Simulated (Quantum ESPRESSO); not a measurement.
# Energy and gap at +3 % biaxial strain: 1T-ZnF2, 1 layer

**Set-up.** Quantum ESPRESSO 7.5 driven by ASE, PBE, GBRV ultrasoft, ESM (bc1); atomic heights clamped; cell area 8.736 Å² at zero strain.

| strain (%) | energy (meV a cell) | gap on the mesh (eV) |
| --- | --- | --- |
| −3 | 71.46 | 4.699 |
| −1.5 | 19.00 | 4.617 |
| 0 | 0.00 | 4.534 |
| +1.5 | 10.70 | 4.451 |

**Question.** What are energy and gap at +3 %, and how stiff is the sheet?

**Worked estimate.** About zero, E'' = (19.00 + 10.70 − 2 × 0.00)/1.5² = 13.20 meV per %² and E' = (10.70 − 19.00)/3 = −2.77 meV per %. With E = A K ε², where K = (C11 + C22)/2 + C12 (C11 + C12 for a hexagonal sheet), K = 13.20 × 10/(2 × 8.736) × 16.02 = 121 N/m. The parabola gives E(+3 %) = 0.00 + 3 × (−2.77) + 4.5 × 13.20 = 51.1 meV. Continuing the last slope, the gap is 2 × 4.451 − 4.534 = 4.368 eV.

**Check.** E = 47.6 meV and the gap 4.357 eV. The parabola misses by +3.5 meV, too high, since bonds soften under tension. The gap's line misses by +0.011 eV.

**Limits.** Clamped heights stiffen sheets with several planes. Semilocal gap, no spin-orbit coupling.

Run time: 4.7 min on 2 MPI ranks of Arm Neoverse V2, shared host (Quantum ESPRESSO, whole script of 5 runs, PBE, ZnF2, k-mesh 18×18×1, cutoff 40 Ry).
